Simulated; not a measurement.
**Simulated STM of Cu(110)-(1x3) missing row**

Aim: Tersoff-Hamann images and vacuum spectra of Cu(110)-(1x3) missing row.

Method: plane-wave DFT, PBEsol, built-in PAW, in the first sound run; inputs show where later runs differ.

## Step 1: Set-up

The cell holds 14 atoms: 14 Cu. Its edges and angles: a = 10.830 Å, b = 2.553 Å, c = 22.105 Å, α = 90.0°, β = 90.0°, γ = 90.0°. Vacuum lies along c.

## Step 2: Relaxing the slab

The structure is relaxed first, because levels and dipoles at a surface follow the positions of the outer atoms.

input.yaml

```yaml
crystal:
  lattice:
    - [10.83, 0.0, 0.0]
    - [0.0, 2.5526554801, 0.0]
    - [0.0, 0.0, 22.1053109602]
  atoms:
    - { symbol: Cu, position: [0.0, 0.0, 0.384522978] }
    - { symbol: Cu, position: [0.33333333, 0.0, 0.384522978] }
    - { symbol: Cu, position: [0.66666667, 0.0, 0.384522978] }
    - { symbol: Cu, position: [0.16666667, 0.5, 0.442261489] }
    - { symbol: Cu, position: [0.5, 0.5, 0.442261489] }
    - { symbol: Cu, position: [0.83333333, 0.5, 0.442261489] }
    - { symbol: Cu, position: [0.0, 0.0, 0.5] }
    - { symbol: Cu, position: [0.33333333, 0.0, 0.5] }
    - { symbol: Cu, position: [0.66666667, 0.0, 0.5] }
    - { symbol: Cu, position: [0.16666667, 0.5, 0.557738511] }
    - { symbol: Cu, position: [0.5, 0.5, 0.557738511] }
    - { symbol: Cu, position: [0.83333333, 0.5, 0.557738511] }
    - { symbol: Cu, position: [0.0, 0.0, 0.615477022] }
    - { symbol: Cu, position: [0.33333333, 0.0, 0.615477022] }
kpoints:
  mp_grid: { grid: [3, 11, 1] }
hamiltonian:
  xc: pbesol
scf:
  occupations: { method: fermi_dirac, width: 0.1 }
  convergence: { dr2_threshold: 1.0e-08 }
efield:
  axis: 3
  dipole_correction: true
  ramp_position: 0.97
  ramp_width: 0.06
relax:
  f_tol: 0.015
  max_steps: 90
  constraints: [{ sites: [0, 1, 2, 3, 4, 5] }]
output:
  write_potential: true
  write_density: true
  volumetric_format: npy
```

Started as:

```sh
dft run input.yaml --threads 4 --pin off --max-ram 12288MiB --backend cpu --events-out ev --progress --plain --runs-dir out
```

Numbers of over 12 decimals in the logs are rounded to 6 here.

Output:

```text
Engine: dft, aarch64-unknown-linux-gnu
Pseudopotentials: kind: paw
Pseudopotential: Cu, paw, valence charge 19, recommended cutoff 420 eV (normal), Cu.paw
Functional definition: PBEsol
  exchange = pbesol_x
  correlation = pbesol_c
Crystal: 14 atoms, lattice volume = 611.107 Å³
Basis set: ecut = 420 eV, 11929 PW (Γ), exchange–correlation on 150×36×300 points (8 copies of the dense FFT grid, shifted against one another)
Bands: 160, of which v1, the nominal top of the filled ones, is band 133 counted from 1 (132 counted from 0)
Symmetry: 4 space group operations
Space group: Pmm2 (ITA 25), of the structure as read, at distance tolerance 8.5e-5 Å
k-points: 12 of 33
Non-local potential: Cu, projectors of the file, l = 0: 3, l = 1: 2, l = 2: 3, l = 3: 1
PAW form: soft (Blöchl's): semilocal exchange-correlation on the pseudo side does not see the compensation charge
PAW frozen core: Cu, regenerated for the run's functional, and the local potential with it (the file was generated under x = pbe(κ = 0.804, μ = 0.219515), c = pbe(β = 0.066725))
PAW one-centre angular grid: Cu, 590 points (default); XC on 64 Gauss nodes
Initial density: superposition of atomic densities (neutral atoms: chi_scale 0, normalization atom), corrected by the library's trained network
Initial wavefunctions: pseudopotential atomic-orbital guess
Functional: x = pbesol(κ = 0.804, μ = 0.123457), c = pbesol(β = 0.046)
SCF iter   1: F=—  HF=-92235.932152 eV  |F-HF|=—  |Δ(HF+E_count)|=         —  Δρ=1.01e-2  dr2=3.87e-1  ethr=1.77e-3  p=-0.023 e·Å  D=-6.75e-3 V/Å  ΔV_dip=0.15 eV  dr2_dipole=6.65e-3  V_vac-E_F(+/−)=4.55/4.40 eV  ⟨swp⟩=10.0  Hψ=9198  notcnv=0  defer=92
efield: sawtooth ramp at fractional position 0.9700 (set: `efield.ramp_position`, or a place that a band, a saddle search or an elastic batch's reference lends), width 0.0600; the density the first Hamiltonian is built on has a dipole p = -0.023 e·Å; the dipole correction subtracts the counter field D = -6.75e-3 V/Å, which shifts the + side's vacuum level by +0.15 eV against the − side's; the planar-averaged density in the ramp window peaks in size at 5.5e-6 e/Å³
preconditioner: auto → LDOS  [metal: Δε(μ)=0.059 eV  Ē_g=7.477 eV  σ=0.100 eV  W_gap=0.15  n_scr=108 (ndim 8)  ℏωp=18.6 eV  f_vac=0.664  D(μ)=5.05/eV (n_scr^D=28)  β→1.0]
SCF iter   2: F=—  HF=-92236.549815 eV  |F-HF|=—  |Δ(HF+E_count)|=   6.18e-1  Δρ=2.84e-2  dr2=2.67e0  ethr=1.45e-4  p=-0.015 e·Å  D=-4.50e-3 V/Å  ΔV_dip=0.10 eV  dr2_dipole=7.70e-5  V_vac-E_F(+/−)=4.70/4.60 eV  ⟨swp⟩=3.0  Hψ=4790  notcnv=0  defer=162
SCF iter   3: F=—  HF=-92235.872148 eV  |F-HF|=—  |Δ(HF+E_count)|=   6.78e-1  Δρ=3.06e-3  dr2=3.46e-2  ethr=1.45e-4  p=-0.014 e·Å  D=-4.13e-3 V/Å  ΔV_dip=0.09 eV  dr2_dipole=5.02e-5  V_vac-E_F(+/−)=4.57/4.48 eV  ⟨swp⟩=2.5  Hψ=3815  notcnv=0  defer=162
SCF iter   4: F=—  HF=-92235.863775 eV  |F-HF|=—  |Δ(HF+E_count)|=   8.37e-3  Δρ=7.73e-4  dr2=2.71e-3  ethr=1.30e-5  p=-0.013 e·Å  D=-3.87e-3 V/Å  ΔV_dip=0.09 eV  dr2_dipole=9.51e-7  V_vac-E_F(+/−)=4.57/4.48 eV  ⟨swp⟩=2.3  Hψ=2984  notcnv=0  defer=159
SCF iter   5: F=—  HF=-92235.863435 eV  |F-HF|=—  |Δ(HF+E_count)|=   3.40e-4  Δρ=4.41e-4  dr2=8.56e-4  ethr=1.02e-6  p=-0.014 e·Å  D=-4.18e-3 V/Å  ΔV_dip=0.09 eV  dr2_dipole=1.25e-5  V_vac-E_F(+/−)=4.57/4.48 eV  ⟨swp⟩=2.0  Hψ=2864  notcnv=0  defer=159
SCF iter   6: F=—  HF=-92235.863360 eV  |F-HF|=—  |Δ(HF+E_count)|=   7.54e-5  Δρ=1.06e-4  dr2=7.22e-5  ethr=3.22e-7  p=-0.014 e·Å  D=-4.04e-3 V/Å  ΔV_dip=0.09 eV  dr2_dipole=3.40e-6  V_vac-E_F(+/−)=4.58/4.49 eV  ⟨swp⟩=2.0  Hψ=2590  notcnv=0  defer=159
SCF iter   7: F=—  HF=-92235.863366 eV  |F-HF|=—  |Δ(HF+E_count)|=   6.57e-6  Δρ=1.03e-4  dr2=5.15e-5  ethr=2.71e-8  p=-0.014 e·Å  D=-4.05e-3 V/Å  ΔV_dip=0.09 eV  dr2_dipole=2.58e-6  V_vac-E_F(+/−)=4.58/4.49 eV  ⟨swp⟩=2.0  Hψ=2678  notcnv=0  defer=159
SCF iter   8: F=—  HF=-92235.863375 eV  |F-HF|=—  |Δ(HF+E_count)|=   8.41e-6  Δρ=2.03e-5  dr2=2.50e-6  ethr=1.94e-8  p=-0.014 e·Å  D=-4.05e-3 V/Å  ΔV_dip=0.09 eV  dr2_dipole=1.78e-8  V_vac-E_F(+/−)=4.58/4.49 eV  ⟨swp⟩=2.0  Hψ=2602  notcnv=0  defer=159
SCF iter   9: F=—  HF=-92235.863229 eV  |F-HF|=—  |Δ(HF+E_count)|=   1.46e-4  Δρ=1.63e-5  dr2=1.12e-6  ethr=9.39e-10  p=-0.014 e·Å  D=-4.04e-3 V/Å  ΔV_dip=0.09 eV  dr2_dipole=8.82e-11  V_vac-E_F(+/−)=4.58/4.49 eV  ⟨swp⟩=3.0  Hψ=3622  notcnv=0  defer=159
SCF iter  10: F=—  HF=-92235.863230 eV  |F-HF|=—  |Δ(HF+E_count)|=   4.75e-7  Δρ=9.69e-6  dr2=4.83e-7  ethr=4.21e-10  p=-0.014 e·Å  D=-4.04e-3 V/Å  ΔV_dip=0.09 eV  dr2_dipole=1.84e-8  V_vac-E_F(+/−)=4.58/4.49 eV  ⟨swp⟩=2.0  Hψ=3354  notcnv=0  defer=159
SCF iter  11: F=—  HF=-92235.863230 eV  |F-HF|=—  |Δ(HF+E_count)|=   2.77e-7  Δρ=2.60e-6  dr2=4.68e-8  ethr=1.82e-10  p=-0.014 e·Å  D=-4.04e-3 V/Å  ΔV_dip=0.09 eV  dr2_dipole=3.29e-9  V_vac-E_F(+/−)=4.58/4.49 eV  ⟨swp⟩=2.0  Hψ=2624  notcnv=0  defer=159
SCF iter  12: F=—  HF=-92235.863230 eV  |F-HF|=—  |Δ(HF+E_count)|=   5.66e-8  Δρ=1.37e-6  dr2=1.17e-8  ethr=3.76e-12  p=-0.014 e·Å  D=-4.04e-3 V/Å  ΔV_dip=0.09 eV  dr2_dipole=3.77e-10  V_vac-E_F(+/−)=4.58/4.49 eV  ⟨swp⟩=9.1  Hψ=12612  notcnv=0
SCF iter  13: F=-92235.863230 eV  HF=-92235.863230 eV  |F-HF|=4.99e-8  |Δ(HF+E_count)|=   1.32e-8  Δρ=5.73e-7  dr2=2.30e-9  ethr=3.76e-12  p=-0.014 e·Å  D=-4.04e-3 V/Å  ΔV_dip=0.09 eV  dr2_dipole=6.66e-12  V_vac-E_F(+/−)=4.58/4.49 eV  ⟨swp⟩=8.1  Hψ=11333  notcnv=0
SCF 1 converged in 13 iterations: F = -92235.863230 eV  dr2 = 2.30e-9
  greatest PAW one-centre occupation: 1.000 electrons in one spin orbital (limit 2), on the Cu atom at site 2 (counted from 0), in its partial waves of l = 0
relax step   1: F+E_penalty+E_count = -92235.86322997 eV  Δ(F+E_penalty+E_count) = +0.000e0 eV  max|allowed force component| = 7.522e-1 eV/Å  Δτ_max = 0.0000 Å  (13 SCF iters, accepted)
Initial density: handed on by an earlier stage of this run
Initial wavefunctions: those handed on with the density
iter 1 solved again at ethr=7.12e-5 eV; its pass at ethr=3.10e-3 eV (dr2=1.89e-1 eV) is discarded
SCF iter   1: F=—  HF=-92236.034940 eV  |F-HF|=—  |Δ(HF+E_count)|=         —  Δρ=6.85e-3  dr2=1.77e-1  ethr=7.12e-5  p=-0.014 e·Å  D=-4.04e-3 V/Å  ΔV_dip=0.09 eV  dr2_dipole=2.52e-3  V_vac-E_F(+/−)=4.57/4.48 eV  ⟨swp⟩=2.0  Hψ=7159  notcnv=0  defer=163
[...]
SCF iter  14: F=-92236.051022 eV  HF=-92236.051022 eV  |F-HF|=2.18e-9  |Δ(HF+E_count)|=   1.02e-8  Δρ=8.09e-7  dr2=3.45e-9  ethr=3.76e-12  p=-0.023 e·Å  D=-6.71e-3 V/Å  ΔV_dip=0.15 eV  dr2_dipole=2.27e-10  V_vac-E_F(+/−)=4.64/4.49 eV  ⟨swp⟩=6.8  Hψ=11962  notcnv=0
SCF 3 converged in 14 iterations: F = -92236.051022 eV  dr2 = 3.45e-9
relax step   3: F+E_penalty+E_count = -92236.05102157 eV  Δ(F+E_penalty+E_count) = -6.363e-2 eV  max|allowed force component| = 8.369e-2 eV/Å  Δτ_max = 0.1499 Å  (14 SCF iters, accepted)
[...]
relax step   4: F+E_penalty+E_count = -92236.05314298 eV  Δ(F+E_penalty+E_count) = -2.121e-3 eV  max|allowed force component| = 2.448e-2 eV/Å  Δτ_max = 0.0184 Å  (10 SCF iters, accepted)
SCF iter   1: F=—  HF=-92236.053391 eV  |F-HF|=—  |Δ(HF+E_count)|=         —  Δρ=1.71e-4  dr2=9.06e-5  ethr=3.79e-7  p=-0.024 e·Å  D=-7.00e-3 V/Å  ΔV_dip=0.15 eV  dr2_dipole=1.19e-6  V_vac-E_F(+/−)=4.64/4.49 eV  ⟨swp⟩=3.2  Hψ=3733  notcnv=0  defer=167
efield: sawtooth ramp at fractional position 0.9700 (set: `efield.ramp_position`, or a place that a band, a saddle search or an elastic batch's reference lends), width 0.0600; the density the first Hamiltonian is built on has a dipole p = -0.024 e·Å; the dipole correction subtracts the counter field D = -7.00e-3 V/Å, which shifts the + side's vacuum level by +0.15 eV against the − side's; the planar-averaged density in the ramp window peaks in size at 8.6e-6 e/Å³
preconditioner: auto → LDOS  [metal: Δε(μ)=0.056 eV  Ē_g=7.763 eV  σ=0.100 eV  W_gap=0.14  n_scr=108 (ndim 8)  ℏωp=18.6 eV  f_vac=0.671  D(μ)=5.01/eV (n_scr^D=28)  β→1.0]
SCF iter   2: F=—  HF=-92236.053361 eV  |F-HF|=—  |Δ(HF+E_count)|=   2.97e-5  Δρ=8.50e-5  dr2=3.02e-5  ethr=3.41e-8  p=-0.024 e·Å  D=-6.97e-3 V/Å  ΔV_dip=0.15 eV  dr2_dipole=4.22e-8  V_vac-E_F(+/−)=4.64/4.49 eV  ⟨swp⟩=2.1  Hψ=3725  notcnv=0  defer=167
SCF iter   3: F=—  HF=-92236.053370 eV  |F-HF|=—  |Δ(HF+E_count)|=   8.84e-6  Δρ=1.04e-4  dr2=4.07e-5  ethr=1.13e-8  p=-0.023 e·Å  D=-6.93e-3 V/Å  ΔV_dip=0.15 eV  dr2_dipole=1.08e-7  V_vac-E_F(+/−)=4.64/4.49 eV  ⟨swp⟩=2.1  Hψ=3269  notcnv=0  defer=167
SCF iter   4: F=—  HF=-92236.053361 eV  |F-HF|=—  |Δ(HF+E_count)|=   8.93e-6  Δρ=3.86e-5  dr2=5.70e-6  ethr=1.13e-8  p=-0.023 e·Å  D=-6.94e-3 V/Å  ΔV_dip=0.15 eV  dr2_dipole=1.72e-8  V_vac-E_F(+/−)=4.64/4.49 eV  ⟨swp⟩=2.0  Hψ=2596  notcnv=0  defer=167
SCF iter   5: F=—  HF=-92236.053233 eV  |F-HF|=—  |Δ(HF+E_count)|=   1.28e-4  Δρ=1.55e-5  dr2=8.80e-7  ethr=2.14e-9  p=-0.023 e·Å  D=-6.95e-3 V/Å  ΔV_dip=0.15 eV  dr2_dipole=6.18e-9  V_vac-E_F(+/−)=4.64/4.49 eV  ⟨swp⟩=2.0  Hψ=2700  notcnv=0  defer=167
SCF iter   6: F=—  HF=-92236.053233 eV  |F-HF|=—  |Δ(HF+E_count)|=   1.67e-7  Δρ=2.67e-6  dr2=3.01e-8  ethr=3.31e-10  p=-0.023 e·Å  D=-6.95e-3 V/Å  ΔV_dip=0.15 eV  dr2_dipole=3.55e-10  V_vac-E_F(+/−)=4.64/4.49 eV  ⟨swp⟩=2.0  Hψ=2911  notcnv=0  defer=167
SCF iter   7: F=-92236.053233 eV  HF=-92236.053233 eV  |F-HF|=1.66e-8  |Δ(HF+E_count)|=   4.23e-8  Δρ=1.05e-6  dr2=4.30e-9  ethr=3.76e-12  p=-0.023 e·Å  D=-6.95e-3 V/Å  ΔV_dip=0.15 eV  dr2_dipole=5.78e-11  V_vac-E_F(+/−)=4.64/4.49 eV  ⟨swp⟩=9.6  Hψ=12994  notcnv=0
SCF 5 converged in 7 iterations: F = -92236.053233 eV  dr2 = 4.30e-9
relax step   5: F+E_penalty+E_count = -92236.05323298 eV  Δ(F+E_penalty+E_count) = -9.000e-5 eV  max|allowed force component| = 1.997e-3 eV/Å  Δτ_max = 0.0024 Å  (7 SCF iters, accepted)
NSCF: frozen V_eff on 12 k-points
the band table was solved once a step of the walk had ended and its energy, with any forces and stress, was formed, with the checks that follow a solve (9637 applications of the Hamiltonian). They found nothing against the state; the energy, forces and stress were not computed again (output.eigenvalues in the input reference)
WARN: The output density's exchange-correlation potential varies sharply where the density is thin. Do not read a vacuum level from v_tot or v_xc, or from such a field of the output density. On a cell that repeats whose density bears no net charge and no dipole along the vacuum's axis use v_es (v_loc + v_h of the components); under efield.dipole_correction with no amplitude use v_es + v_field, which holds any externa [...]
SCF converged after 7 iterations
Free energy (F): -92236.053233 eV
Harris-Foulkes:  -92236.053233 eV  (|F-HF|=1.66e-8)
Internal energy: -92235.893379 eV  (E = F + TS)
E sigma→0 (E₀):  -92235.973306 eV
Entropy (-TS):   -0.159854 eV (-11.418 meV/atom)
Fermi energy:    1.181534 eV
Dipole field:    D = -0.006960 V/Å  (p = -0.023504 e·Å, saw-weighted, corrected)
Work function:   Φ+ = 4.6428 eV   Φ− = 4.4889 eV
Levels:          The Fermi level and band energies are counted from a zero that moves with the ramp; work functions are not
--- Per-component energies (eV) ---
  E_band       = -9090.520721
  E_kinetic    = 4197.962707
  E_local      = -523712.917320  (includes V_loc(G=0)·N_el)
  E_nonlocal   = 5512.639766
  E_hartree    = 256427.153381
  E_xc         = -1232.953486
  E_vxc        = -1597.438537  (∫ρ·V_xc dr)
  E_paw        = -22797.093533  (= ΣΔE_a)
  E_vpaw       = -6344.640957  (= ΣTr[D̂ρ^β])
  E_aug_tail   = 0.003574  (compensation charges beyond the density's cutoff)
  E_efield     = 0.000082  (sawtooth field / dipole correction)
  E_vefield    = -0.450114  (∫n·V_field dr)
  E_ewald      = 189366.424618
  E_core_change = 2.886831  (= ΣΔE_core)
  E_smearing   = -0.159854  (= −TS)
  E_closure    = 0.000000  (closes the sum)
  Σ components = -92236.053233   (vs F -92236.053233, Δ=0.00e0)
--- Forces (eV/Å), atoms counted from 1 ---
  atom   1  Cu    -0.04083182     0.00000000     0.53238539
  atom   2  Cu     0.04083182     0.00000000     0.53238539
  atom   3  Cu     0.00000000     0.00000000     0.65365690
  atom   4  Cu     0.00000000     0.00000000    -0.55343424
  atom   5  Cu     0.15300992     0.00000000    -0.58351711
  atom   6  Cu    -0.15300992     0.00000000    -0.58351711
  atom   7  Cu     0.00068945     0.00000000     0.00199701
  atom   8  Cu    -0.00068945     0.00000000     0.00199701
  atom   9  Cu     0.00000000     0.00000000    -0.00087155
  atom  10  Cu     0.00000000     0.00000000     0.00019336
  atom  11  Cu     0.00155784     0.00000000    -0.00023802
  atom  12  Cu    -0.00155784     0.00000000    -0.00023802
  atom  13  Cu    -0.00062707     0.00000000    -0.00040266
  atom  14  Cu     0.00062707     0.00000000    -0.00040266
  max |Σ_I F_I| component: 6.31e-6 eV/Å
--- Band table (eV; the first three rows and the last of 12) ---
  k-point 0: bands = [... 129 lower, -0.2283, -0.1871, -0.1197, 0.0912, 0.1046, 0.2900, 0.6655, 0.8271, ... 23 higher]
  k-point 1: bands = [... 129 lower, -0.2724, -0.2418, -0.1895, 0.2311, 0.3806, 0.6531, 0.9898, 1.1439, ... 23 higher]
  k-point 2: bands = [... 129 lower, -0.1845, -0.0491, 0.0731, 0.5810, 0.9861, 1.2977, 1.6676, 1.8667, ... 23 higher]
  k-point 11: bands = [... 129 lower, 1.4340, 1.6793, 2.0505, 2.0757, 2.2263, 3.1557, 3.3373, 3.5772, ... 23 higher]
--- Relaxed structure (5 steps of the walk, 5 accepted, 0 SCFs on fresh bases) ---
  F+E_penalty+E_count = -92236.05323298 eV   max|allowed force component| = 1.997e-3 eV/Å
  atoms:
    - { symbol: Cu, position: [1.6666666697544893e-9, 0.0, 0.384522978] }
    - { symbol: Cu, position: [0.333333, 0.0, 0.384522978] }
    - { symbol: Cu, position: [0.666667, 0.0, 0.384522978] }
    - { symbol: Cu, position: [0.166667, 0.5, 0.442261] }
    - { symbol: Cu, position: [0.500000, 0.5, 0.442261] }
    - { symbol: Cu, position: [0.833333, 0.5, 0.442261] }
    - { symbol: Cu, position: [0.000108517, 0.0, 0.496255] }
    - { symbol: Cu, position: [0.333225, 0.0, 0.496255] }
    - { symbol: Cu, position: [0.666667, 0.0, 0.499894] }
    - { symbol: Cu, position: [0.166667, 0.5, 0.555859] }
    - { symbol: Cu, position: [0.501031, 0.5, 0.553970] }
    - { symbol: Cu, position: [0.832303, 0.5, 0.553970] }
    - { symbol: Cu, position: [-0.00138193, 0.0, 0.604700] }
    - { symbol: Cu, position: [0.334715, 0.0, 0.604700] }
```

Run time: 4 min. Hardware: 4 threads of Arm Neoverse V2, shared host; peak memory 2.3 GiB; 16 min of CPU time.

Relaxation path:

```csv
step,energy less that of the first step (eV),largest force component (eV/Å)
1,0.0000,0.7522
2,-0.1242,0.4628
3,-0.1878,0.0837
4,-0.1899,0.0245
5,-0.1900,0.0020
```

The run keeps the 4 symmetry operations that it works with, so distortions that break them were not tested.

The atoms that moved most (Å):

```csv
atom,dx,dy,dz,length
Cu14,0.015,0.000,-0.238,0.239
Cu13,-0.015,0.000,-0.238,0.239
Cu11,0.011,0.000,-0.083,0.084
Cu12,-0.011,0.000,-0.083,0.084
Cu7,0.001,0.000,-0.083,0.083
Cu8,-0.001,0.000,-0.083,0.083
Cu10,0.000,0.000,-0.042,0.042
```

This step gave:

* energy at zero smearing: -92235.9733 eV
* work function, upper face: 4.643 eV
* work function, lower face: 4.489 eV
* dipole along the normal: -0.02350 e·Å
* step between the vacuum levels: 0.1538 eV

The relaxation took 5 steps and lowered the energy by 0.19 eV; the largest force on the free atoms ends at 0.0020 eV/Å.

The work function of the upper face is 4.64 eV.

(Continued in part 2 of 3.)

[Logs are printed without paths, hosts, clocks, repeated set-up lines and the standing remarks that a program may print on its own settings, such as how far it seeks lower states.]

[Hosts, paths, dates, database ids (printed as entryN), source tags and the programs' standing remarks are cut or masked in the printed files.]
